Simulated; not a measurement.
# SiC/AlN/ZrN: a contact from a semiconductor to a metal, part 2 of 5

Aim: where the metal's Fermi level sits in the semiconductor's gap in SiC/AlN/ZrN, and what the stack passes. The semiconductor is SiC zinc blende(111), undoped, with its far face capped by hydrogen, and the metal is ZrN rock salt(111), with AlN wurtzite(0001) between them (whole bilayers). After relaxation the nearest pair at the metal is Zr–Al at 3.04 Å, at a slant. The common net has a side of 3.114 Å, which strains the semiconductor by +0.5 %, the layer between by -0.5 % and the metal by -4.3 %, against typed lattice constants near PBE's. The first steps treat the bulk crystals alone.

PBE DFT, plane waves, PAW files (the session's first sound run).

So far: Starting point; The strained electrode, electrode SiC zinc blende(111).

## 3. Layer spacing of the electrode, electrode ZrN rock salt(111)

System of this step: ZrN. It takes space group R-3m (No. 166, trigonal). Conventional cell: a = 3.114 Å, b = 3.114 Å, c = 8.205 Å, α = 90.00°, β = 90.00°, γ = 120.00°. Nearest to Zr lie 6 N at 2.26 Å. N has 6 Zr at 2.26 Å nearest. Farther neighbours and most contacts between anions are not listed.

The electrode is held to the junction's net and relaxed along the normal; its spacing is used for the ideal lead layers.

Input file input.yaml:

```yaml
crystal:
  lattice:
    - [3.114, 0.0, 0.0]
    - [-1.557, 2.6968031074, 0.0]
    - [0.0, 0.0, 8.2052395739]
  atoms:
    - { symbol: Zr, position: [0.0, 0.0, 0.0] }
    - { symbol: "N", position: [0.3333333333, 0.6666666667, 0.1666666667] }
    - { symbol: Zr, position: [0.6666666667, 0.3333333333, 0.3333333333] }
    - { symbol: "N", position: [0.0, 0.0, 0.5] }
    - { symbol: Zr, position: [0.3333333333, 0.6666666667, 0.6666666667] }
    - { symbol: "N", position: [0.6666666667, 0.3333333333, 0.8333333333] }
kpoints:
  mp_grid: { grid: [12, 12, 4] }
scf:
  occupations: { method: fermi_dirac, width: 0.1 }
  max_iter: 150
hamiltonian:
  xc: pbe
relax:
  f_tol: 0.01
  max_steps: 40
  cell: { fix: [a, b, angles] }
```

On the command line:

```console
$ dft run input.yaml --threads 4 --pin off --max-ram 16384MiB --backend cpu --events-out ev --progress --plain --runs-dir out
```

Numbers of over 12 decimals in the logs are rounded to 6 here.

Log:

```text
[...]
Crystal: 6 atoms, lattice volume = 68.906 Å³
Basis set: ecut = 420 eV, 1359 PW (Γ), exchange–correlation on 48×48×120 points (8 copies of the dense FFT grid, shifted against one another)
Bands: 32, of which v1, the nominal top of the filled ones, is band 26 counted from 1 (25 counted from 0)
Symmetry: 36 space group operations
[...]
k-points: 69 of 576
[...]
SCF iter   1: F=—  HF=-13713.591264 eV  |F-HF|=—  |Δ(HF+E_count)|=         —  Δρ=1.99e-3  dr2=2.49e-3  ethr=1.77e-3  ⟨swp⟩=4.7  Hψ=8562  notcnv=0
[...]
SCF iter   6: F=-13713.589092 eV  HF=-13713.589092 eV  |F-HF|=6.68e-10  |Δ(HF+E_count)|=   4.36e-9  Δρ=3.24e-6  dr2=4.13e-9  ethr=1.96e-10  ⟨swp⟩=4.0  Hψ=6921  notcnv=0
SCF 1 converged in 6 iterations: F = -13713.589092 eV  dr2 = 4.13e-9
[...]
relax step   1: F+E_penalty+E_count = -13713.58909242 eV  Δ(F+E_penalty+E_count) = +0.000e0 eV  max|allowed force component| = 3.778e-27 eV/Å  Δτ_max = 0.0000 Å  P = +15.220 GPa  Ω = 68.906 Å³  fix = [a, b, alpha, beta, gamma]  reactions: a +21.858, b +21.858 GPa  (6 SCF iters, dr2 threshold 1.00e-7 eV, accepted)
Crystal: 6 atoms, lattice volume = 69.394 Å³
[...]
SCF iter   4: F=-13713.588496 eV  HF=-13713.588496 eV  |F-HF|=2.36e-8  |Δ(HF+E_count)|=   9.69e-6  Δρ=3.00e-5  dr2=4.67e-7  ethr=1.18e-9  ⟨swp⟩=3.0  Hψ=9394  notcnv=0
SCF 2 converged in 4 iterations: F = -13713.588496 eV  dr2 = 4.67e-7
relax step   2: F+E_penalty+E_count = -13713.58849563 eV  Δ(F+E_penalty+E_count) = +5.968e-4 eV  max|allowed force component| = 1.504e-26 eV/Å  Δτ_max = 0.0000 Å  P = +13.033 GPa  Ω = 69.394 Å³  energy of the carried Pulay correction = -1.132e-3 eV  fix = [a, b, alpha, beta, gamma]  reactions: a +20.339, b +20.339 GPa  (4 SCF iters, dr2 threshold 6.00e-7 eV, accepted)
Crystal: 6 atoms, lattice volume = 69.176 Å³
[...]
SCF iter   4: F=-13713.590088 eV  HF=-13713.590088 eV  |F-HF|=1.16e-8  |Δ(HF+E_count)|=   1.55e-6  Δρ=1.25e-5  dr2=8.96e-8  ethr=1.18e-9  ⟨swp⟩=2.7  Hψ=8553  notcnv=0
SCF 3 converged in 4 iterations: F = -13713.590088 eV  dr2 = 8.96e-8
relax step   3: F+E_penalty+E_count = -13713.59008780 eV  Δ(F+E_penalty+E_count) = -1.592e-3 eV  max|allowed force component| = 5.360e-26 eV/Å  Δτ_max = 0.0000 Å  P = +14.002 GPa  Ω = 69.176 Å³  energy of the carried Pulay correction = -6.260e-4 eV  fix = [a, b, alpha, beta, gamma]  reactions: a +21.010, b +21.010 GPa  (4 SCF iters, dr2 threshold 6.00e-7 eV, accepted)
[...]
SCF iter   5: F=-13713.590800 eV  HF=-13713.590800 eV  |F-HF|=3.64e-12  |Δ(HF+E_count)|=  5.80e-10  Δρ=1.17e-7  dr2=2.44e-12  ethr=1.00e-12  ⟨swp⟩=3.0  Hψ=9564  notcnv=0
SCF 4 converged in 5 iterations: F = -13713.590800 eV  dr2 = 2.44e-12
relax step   4: F+E_penalty+E_count = -13713.59080014 eV  Δ(F+E_penalty+E_count) = -7.123e-4 eV  max|allowed force component| = 1.053e-28 eV/Å  Δτ_max = 0.0000 Å  P = +14.016 GPa  Ω = 69.176 Å³  fix = [a, b, alpha, beta, gamma]  reactions: a +21.017, b +21.017 GPa  stress off target by 1.40e-2 GPa on what of the cell is left free  SCF on the basis re-selected at this cell (its energy is not comparable with the rows above)  (5 SCF iters)
[...]
SCF converged after 5 iterations
Free energy (F): -13713.590800 eV
[...]
Internal energy: -13713.532860 eV  (E = F + TS)
E sigma→0 (E₀):  -13713.561830 eV
Entropy (-TS):   -0.057940 eV (-9.657 meV/atom)
Fermi energy:    18.461089 eV
[...]
--- Stress (GPa, compression-positive) ---
       21.016793       0.000000       0.000000
        0.000000      21.016793      -0.000000
        0.000000      -0.000000       0.013968
  P = ⅓ Tr σ = 14.0159 GPa (140.159 kbar)
--- Relaxed structure (3 steps of the walk, 3 accepted, 1 SCFs on fresh bases) ---
[...]
cell:  # Å, volume = 69.1755 Å³
    - [3.114000, 0, 0]
    - [-1.557000, 2.696803, 0]
    - [0, 0, 8.237293]
  atoms:
    - { symbol: Zr, position: [0, 0, 0] }
    - { symbol: N, position: [0.333333, 0.666667, 0.166667] }
    - { symbol: Zr, position: [0.666667, 0.333333, 0.333333] }
    - { symbol: N, position: [0, 0, 0.5] }
    - { symbol: Zr, position: [0.333333, 0.666667, 0.666667] }
    - { symbol: N, position: [0.666667, 0.333333, 0.833333] }
```

It took 6.1 s on 4 threads of Arm Neoverse V2, shared host; peak memory 0.46 GiB; 22 s of CPU time.

This run has no spin polarisation although its electron count is odd.

The steps of the relaxation:

```
step  energy less that of the first step (eV)  largest force component (eV/Å)  pressure (GPa)  volume (Å³)
   1                                   0.0000                          0.0000           15.22        68.91
   2                                   0.0006                          0.0000           13.03        69.39
   3                                  -0.0010                          0.0000           14.00        69.18
  4*                                  -0.0017                          0.0000           14.02        69.18
```

Relaxation steps marked * repeat the geometry before them on a plane-wave basis chosen anew for their cell, so energy and pressure can jump there.

Forces are held to the 36 operations that the run works with; a distortion that breaks them can't arise in this run.

| conventional cell, symmetrised | before | after | change |
| --- | --- | --- | --- |
| a (Å) | 3.114 | 3.114 | +0.0 % |
| b (Å) | 3.114 | 3.114 | +0.0 % |
| c (Å) | 8.205 | 8.237 | +0.4 % |
| volume (Å³/atom) | 11.48 | 11.53 | +0.4 % |

Final coordinates:

```cif
data_structure
_symmetry_space_group_name_H-M 'P 1'
_symmetry_Int_Tables_number 1
_cell_length_a 3.1140
_cell_length_b 3.1140
_cell_length_c 8.2373
_cell_angle_alpha 90.000
_cell_angle_beta 90.000
_cell_angle_gamma 120.000
_cell_volume 69.18
loop_
_atom_site_label
_atom_site_type_symbol
_atom_site_fract_x
_atom_site_fract_y
_atom_site_fract_z
_atom_site_occupancy
Zr1 Zr 0.00000 0.00000 0.00000 1
N2 N 0.33333 0.66667 0.16667 1
Zr3 Zr 0.66667 0.33333 0.33333 1
N4 N 0.00000 0.00000 0.50000 1
Zr5 Zr 0.33333 0.66667 0.66667 1
N6 N 0.66667 0.33333 0.83333 1
```

Numbers from this step:

| Property | Result |
| --- | --- |
| free energy | -13713.5908 eV |
| Fermi energy | 18.46 eV |
| pressure | 14.02 GPa |

## 4. Relaxation

System of this step: SiC/AlN/ZrN. The cell holds 20 atoms: 3 C, 3 Si, 6 N, 4 Al, 3 Zr and 1 H. Cell: a = 3.114 Å, b = 3.114 Å, c = 39.574 Å, α = 90.0°, β = 90.0°, γ = 120.0°. Vacuum lies along c.

The bonds at the contact set its dipole, and with it the barrier heights, so the interface is relaxed first in a short slab. The dipole correction removes the field between the unlike outer faces.

Input file input.yaml:

```yaml
crystal:
  lattice:
    - [3.114, 0.0, 0.0]
    - [-1.557, 2.6968031074, 0.0]
    - [0.0, 0.0, 39.5737502299]
  atoms:
    - { symbol: C, position: [0.0, 0.0, 0.2021542046] }
    - { symbol: Si, position: [0.33333333, 0.66666667, 0.2180684839] }
    - { symbol: C, position: [0.33333333, 0.66666667, 0.2658113218] }
    - { symbol: Si, position: [0.66666667, 0.33333333, 0.2817256011] }
    - { symbol: C, position: [0.66666667, 0.33333333, 0.329468439] }
    - { symbol: Si, position: [0.0, 0.0, 0.3453827183] }
    - { symbol: "N", position: [0.0, 0.0, 0.3926362636] }
    - { symbol: Al, position: [0.33333333, 0.66666667, 0.4076583332] }
    - { symbol: "N", position: [0.33333333, 0.66666667, 0.4562891006] }
    - { symbol: Al, position: [0.0, 0.0, 0.4713111701] }
    - { symbol: "N", position: [0.0, 0.0, 0.5199419375] }
    - { symbol: Al, position: [0.33333333, 0.66666667, 0.534964007] }
    - { symbol: "N", position: [0.33333333, 0.66666667, 0.5835947744] }
    - { symbol: Al, position: [0.0, 0.0, 0.5986168439] }
    - { symbol: Zr, position: [0.33333333, 0.66666667, 0.6596188221] }
    - { symbol: "N", position: [0.66666667, 0.33333333, 0.6941755655] }
    - { symbol: Zr, position: [0.0, 0.0, 0.7287323088] }
    - { symbol: "N", position: [0.33333333, 0.66666667, 0.7632890521] }
    - { symbol: Zr, position: [0.66666667, 0.33333333, 0.7978457954] }
    - { symbol: H, position: [0.0, 0.0, 0.1743580015] }
kpoints:
  mp_grid: { grid: [8, 8, 1] }
scf:
  occupations: { method: fermi_dirac, width: 0.1 }
  max_iter: 150
hamiltonian:
  xc: pbe
efield:
  axis: 3
  dipole_correction: true
relax:
  f_tol: 0.04
  max_steps: 60
output:
  forces: true
```

Log:

```text
[...]
Crystal: 20 atoms, lattice volume = 332.334 Å³
Basis set: ecut = 420 eV, 6457 PW (Γ), exchange–correlation on 48×48×540 points (8 copies of the dense FFT grid, shifted against one another)
Bands: 72, of which v1, the nominal top of the filled ones, is band 52 counted from 1 (51 counted from 0)
Symmetry: 6 space group operations
[...]
k-points: 10 of 64 (time reversal used)
[...]
SCF iter   1: F=—  HF=-19699.406340 eV  |F-HF|=—  |Δ(HF+E_count)|=         —  Δρ=6.55e-3  dr2=8.19e0  ethr=1.77e-3  p=-0.091 e·Å  D=-4.96e-2 V/Å  ΔV_dip=1.96 eV  dr2_dipole=2.96e0  V_vac-E_F(+/−)=5.15/3.19 eV  ⟨swp⟩=10.0  Hψ=4511  notcnv=0  defer=15
efield: sawtooth ramp at fractional position 0.9361 (placed from the atoms, in the widest stretch of the axis that holds none; the zero of the levels goes with the place), width 0.1000; the density the first Hamiltonian is built on has a dipole p = -0.091 e·Å; the dipole correction subtracts the counter field D = -4.96e-2 V/Å, which shifts the + side's vacuum level by +1.96 eV against the − side's; the planar-averaged density in the ramp window peaks in size at 5.1e-4 e/Å³
[...]
SCF iter   2: F=—  HF=-20505.090039 eV  |F-HF|=—  |Δ(HF+E_count)|=    8.06e2  Δρ=4.12e-1  dr2=8.61e4  ethr=1.77e-3  p=-1.747 e·Å  D=-9.51e-1 V/Å  ΔV_dip=37.65 eV  dr2_dipole=1.04e5  V_vac-E_F(+/−)=28.92/-8.72 eV  ⟨swp⟩=33.0  Hψ=18070  notcnv=0  defer=96  recentre
[...]
SCF iter  14: F=-19698.937872 eV  HF=-19698.937876 eV  |F-HF|=3.77e-6  |Δ(HF+E_count)|=   4.11e-6  Δρ=1.70e-5  dr2=4.21e-6  ethr=3.88e-8  p=-0.100 e·Å  D=-5.46e-2 V/Å  ΔV_dip=2.16 eV  dr2_dipole=5.12e-7  V_vac-E_F(+/−)=4.43/2.27 eV  ⟨swp⟩=5.0  Hψ=2294  notcnv=0
WARN: efield: at this solve's end the planar-averaged density reaches 1.04e-4 e/Å³ inside the ramp window [0.9108, 0.0614] (bound 1e-5 e/Å³); the window's nearer edge stands 4.47 Å from this solve's nearest atom along the axis. Its work functions, free energy, forces, stress, dipole, levels and responses can be off, and this figure does not tell by how much. The cell may have no vacuum along `efield.axis`. A short vacuum, a low `basis.ecutwfc` or `basis.ecutrho_ratio` and negative occupations (`scf.occupations.method`) can put density there. See the manual's quickstart, § The vacuum guard
SCF 1 converged in 14 iterations: F = -19698.937872 eV  dr2 = 4.21e-6
[...]
relax step   1: F+E_penalty+E_count = -19698.93787236 eV  Δ(F+E_penalty+E_count) = +0.000e0 eV  max|allowed force component| = 1.185e0 eV/Å  Δτ_max = 0.0000 Å  (14 SCF iters, dr2 threshold 4.00e-5 eV, accepted)
[...]
SCF iter   1: F=—  HF=-19699.110990 eV  |F-HF|=—  |Δ(HF+E_count)|=         —  Δρ=5.76e-3  dr2=4.32e-1  ethr=4.13e-4  p=-0.100 e·Å  D=-5.46e-2 V/Å  ΔV_dip=2.16 eV  dr2_dipole=7.21e-2  V_vac-E_F(+/−)=4.45/2.29 eV  ⟨swp⟩=2.6  Hψ=2690  notcnv=0  defer=47
efield: sawtooth ramp at fractional position 0.9361 (handed on by an earlier solve), width 0.1000; the density the first Hamiltonian is built on has a dipole p = -0.100 e·Å; the dipole correction subtracts the counter field D = -5.46e-2 V/Å, which shifts the + side's vacuum level by +2.16 eV against the − side's; the planar-averaged density in the ramp window peaks in size at 8.8e-5 e/Å³
[...]
SCF iter   2: F=—  HF=-19699.122849 eV  |F-HF|=—  |Δ(HF+E_count)|=   1.19e-2  Δρ=4.17e-3  dr2=3.38e-1  ethr=4.13e-4  p=-0.158 e·Å  D=-8.62e-2 V/Å  ΔV_dip=3.41 eV  dr2_dipole=1.41e-3  V_vac-E_F(+/−)=4.40/0.99 eV  ⟨swp⟩=9.0  Hψ=1955  notcnv=0  defer=54
[...]
SCF iter   6: F=-19699.061109 eV  HF=-19699.061139 eV  |F-HF|=3.04e-5  |Δ(HF+E_count)|=   1.26e-5  Δρ=5.63e-5  dr2=3.39e-5  ethr=8.52e-8  p=-0.110 e·Å  D=-6.01e-2 V/Å  ΔV_dip=2.38 eV  dr2_dipole=9.72e-6  V_vac-E_F(+/−)=4.43/2.05 eV  ⟨swp⟩=3.4  Hψ=2725  notcnv=0
[...]
SCF 2 converged in 6 iterations: F = -19699.061109 eV  dr2 = 3.39e-5
relax step   2: F+E_penalty+E_count = -19699.06110895 eV  Δ(F+E_penalty+E_count) = -1.232e-1 eV  max|allowed force component| = 6.731e-1 eV/Å  Δτ_max = 0.0557 Å  (6 SCF iters, dr2 threshold 8.78e-5 eV, accepted)
SCF iter   1: F=—  HF=-19699.151511 eV  |F-HF|=—  |Δ(HF+E_count)|=         —  Δρ=4.14e-3  dr2=2.49e-1  ethr=1.55e-3  p=-0.110 e·Å  D=-6.01e-2 V/Å  ΔV_dip=2.38 eV  dr2_dipole=7.52e-3  V_vac-E_F(+/−)=4.43/2.06 eV  ⟨swp⟩=5.5  Hψ=1633  notcnv=0  defer=43
efield: sawtooth ramp at fractional position 0.9367 (placed anew in the vacuum of the place that an earlier solve handed on: the zero of the levels moves with the ramp), width 0.1000; the density the first Hamiltonian is built on has a dipole p = -0.110 e·Å; the dipole correction subtracts the counter field D = -6.01e-2 V/Å, which shifts the + side's vacuum level by +2.38 eV against the − side's; the planar-averaged density in the ramp window peaks in size at 7.2e-5 e/Å³
[...]
SCF iter   2: F=—  HF=-19699.136248 eV  |F-HF|=—  |Δ(HF+E_count)|=   1.53e-2  Δρ=2.76e-3  dr2=7.83e-2  ethr=2.42e-4  p=-0.130 e·Å  D=-7.09e-2 V/Å  ΔV_dip=2.81 eV  dr2_dipole=8.69e-6  V_vac-E_F(+/−)=4.45/1.65 eV  ⟨swp⟩=6.2  Hψ=1592  notcnv=0  defer=49
[...]
SCF iter   7: F=-19699.120657 eV  HF=-19699.120660 eV  |F-HF|=3.37e-6  |Δ(HF+E_count)|=   2.16e-6  Δρ=1.55e-5  dr2=3.07e-6  ethr=2.75e-8  p=-0.115 e·Å  D=-6.26e-2 V/Å  ΔV_dip=2.48 eV  dr2_dipole=1.03e-6  V_vac-E_F(+/−)=4.44/1.96 eV  ⟨swp⟩=4.3  Hψ=2133  notcnv=0
[...]
SCF 3 converged in 7 iterations: F = -19699.120657 eV  dr2 = 3.07e-6
relax step   3: F+E_penalty+E_count = -19699.12065687 eV  Δ(F+E_penalty+E_count) = -5.955e-2 eV  max|allowed force component| = 4.270e-1 eV/Å  Δτ_max = 0.0512 Å  (7 SCF iters, dr2 threshold 2.83e-5 eV, accepted)
[...]
relax step   4: F+E_penalty+E_count = -19699.12840621 eV  Δ(F+E_penalty+E_count) = -7.749e-3 eV  max|allowed force component| = 1.602e-1 eV/Å  Δτ_max = 0.0591 Å  (6 SCF iters, dr2 threshold 5.88e-5 eV, accepted)
[...]
relax step   5: F+E_penalty+E_count = -19699.12889666 eV  Δ(F+E_penalty+E_count) = -4.905e-4 eV  max|allowed force component| = 5.802e-2 eV/Å  Δτ_max = 0.0107 Å  (5 SCF iters, dr2 threshold 3.62e-6 eV, accepted)
SCF iter   1: F=—  HF=-19699.129237 eV  |F-HF|=—  |Δ(HF+E_count)|=         —  Δρ=2.10e-4  dr2=1.37e-3  ethr=9.61e-6  p=-0.114 e·Å  D=-6.20e-2 V/Å  ΔV_dip=2.46 eV  dr2_dipole=1.19e-5  V_vac-E_F(+/−)=4.44/1.98 eV  ⟨swp⟩=4.0  Hψ=1421  notcnv=0  defer=44
[...]
SCF iter   6: F=-19699.129199 eV  HF=-19699.129199 eV  |F-HF|=5.34e-8  |Δ(HF+E_count)|=   2.22e-8  Δρ=1.88e-6  dr2=4.34e-8  ethr=9.71e-11  p=-0.114 e·Å  D=-6.21e-2 V/Å  ΔV_dip=2.46 eV  dr2_dipole=2.53e-8  V_vac-E_F(+/−)=4.44/1.98 eV  ⟨swp⟩=5.0  Hψ=2533  notcnv=0
[...]
SCF 6 converged in 6 iterations: F = -19699.129199 eV  dr2 = 4.34e-8
relax step   6: F+E_penalty+E_count = -19699.12919861 eV  Δ(F+E_penalty+E_count) = -3.019e-4 eV  max|allowed force component| = 2.667e-2 eV/Å  Δτ_max = 0.0033 Å  (6 SCF iters, accepted)
NSCF: frozen V_eff on 10 k-points
the band table was solved once a step of the walk had ended and its energy, with any forces and stress, was formed, with the checks that follow a solve (4980 applications of the Hamiltonian). They found nothing against the state; the energy, forces and stress were not computed again (output.eigenvalues in the input reference)
SCF converged after 6 iterations
Free energy (F): -19699.129199 eV
[...]
Internal energy: -19699.015236 eV  (E = F + TS)
E sigma→0 (E₀):  -19699.072217 eV
Entropy (-TS):   -0.113963 eV (-5.698 meV/atom)
Fermi energy:    7.224173 eV
Dipole field:    D = -0.062291 V/Å  (p = -0.114403 e·Å, saw-weighted, corrected)
Work function:   Φ+ = 4.4403 eV (in doubt: plateau slope 1.3e-2 eV/Å)   Φ− = 1.9774 eV
Levels:          The Fermi level and band energies are counted from a zero that moves with the ramp; work functions are not
Vacuum region:   at the solve's end the planar-averaged density reaches 8.10e-5 e/Å³ inside the ramp window [0.9114, 0.0620] (bound 1e-5 e/Å³)
[...]
--- Forces (eV/Å), atoms counted from 1 ---
  atom   1  C     -0.00000000    -0.00000000    -0.00004095
  atom   2  Si     0.00000000     0.00000000    -0.00084494
  atom   3  C      0.00000000    -0.00000000     0.00179389
  atom   4  Si     0.00000000     0.00000000    -0.00429122
  atom   5  C      0.00000000    -0.00000000     0.00319275
  atom   6  Si     0.00000000     0.00000000     0.00937231
  atom   7  N      0.00000000    -0.00000000    -0.01677371
  atom   8  Al     0.00000000     0.00000000     0.00994638
  atom   9  N      0.00000000     0.00000000     0.01164445
  atom  10  Al     0.00000000    -0.00000000    -0.02611971
  atom  11  N      0.00000000    -0.00000000     0.02667129
  atom  12  Al     0.00000000     0.00000000    -0.01457803
  atom  13  N      0.00000000     0.00000000    -0.01213243
  atom  14  Al     0.00000000    -0.00000000     0.00915962
  atom  15  Zr     0.00000000    -0.00000000     0.00098418
  atom  16  N      0.00000000     0.00000000    -0.00040607
  atom  17  Zr     0.00000000     0.00000000     0.00194329
  atom  18  N      0.00000000    -0.00000000    -0.00167900
  atom  19  Zr     0.00000000     0.00000000     0.00130202
  atom  20  H      0.00000000     0.00000000     0.00088608
  max |Σ_I F_I| component: 3.02e-5 eV/Å
--- Band table (eV; the first three rows and the last of 10) ---
  k-point 0: bands = [... 48 lower, 5.3831, 6.1931, 6.8436, 7.7631, 7.8040, 7.8040, 8.4404, 8.6124, ... 16 higher]
  k-point 1: bands = [... 48 lower, 5.5945, 6.0733, 6.8310, 7.2489, 8.0424, 8.2095, 8.5861, 8.7495, ... 16 higher]
  k-point 2: bands = [... 48 lower, 5.3381, 5.9662, 6.6018, 7.2464, 8.2562, 8.5117, 8.6421, 9.2972, ... 16 higher]
  k-point 9: bands = [... 48 lower, 6.1019, 6.4956, 6.8730, 7.4476, 8.6415, 8.6801, 9.2829, 9.5489, ... 16 higher]
--- Relaxed structure (6 steps of the walk, 6 accepted, 0 SCFs on fresh bases) ---
  F+E_penalty+E_count = -19699.12919861 eV   max|allowed force component| = 2.667e-2 eV/Å
  atoms:
    - { symbol: C, position: [3.7594755877743754e-17, -4.2188475233540975e-17, 0.202779] }
    - { symbol: Si, position: [0.333333, 0.666667, 0.217688] }
    - { symbol: C, position: [0.333333, 0.666667, 0.265689] }
    - { symbol: Si, position: [0.666667, 0.333333, 0.281162] }
    - { symbol: C, position: [0.666667, 0.333333, 0.329536] }
    - { symbol: Si, position: [3.583969283860189e-17, -4.2188475233540975e-17, 0.344141] }
    - { symbol: N, position: [3.4578837653696617e-17, -4.218847523354096e-17, 0.390054] }
    - { symbol: Al, position: [0.333333, 0.666667, 0.406860] }
    - { symbol: N, position: [0.333333, 0.666667, 0.454131] }
    - { symbol: Al, position: [3.6774934868126175e-17, -4.218847523354096e-17, 0.471064] }
    - { symbol: N, position: [3.5490421258747946e-17, -4.218847523354096e-17, 0.518329] }
    - { symbol: Al, position: [0.333333, 0.666667, 0.535228] }
    - { symbol: N, position: [0.333333, 0.666667, 0.582465] }
    - { symbol: Al, position: [3.819787019748653e-17, -4.2188475233540944e-17, 0.599882] }
    - { symbol: Zr, position: [0.333333, 0.666667, 0.661687] }
    - { symbol: N, position: [0.666667, 0.333333, 0.696455] }
    - { symbol: Zr, position: [3.8665915998379826e-17, -4.2188475233540944e-17, 0.730496] }
    - { symbol: N, position: [0.333333, 0.666667, 0.764428] }
    - { symbol: Zr, position: [0.666667, 0.333333, 0.798746] }
    - { symbol: H, position: [3.7442284960241675e-17, -4.2188475233540975e-17, 0.174820] }
```

Elapsed: 40 s, on 4 threads; peak memory 0.95 GiB; 2.6 min of CPU time.

(Continued in part 3 of 5.)

[Logs are printed without paths, hosts, clocks, repeated set-up lines and the standing remarks that a program may print on its own settings, such as how far it seeks lower states.]

[Hosts, paths, dates, database ids (printed as entryN), source tags and the programs' standing remarks are cut or masked in the printed files.]
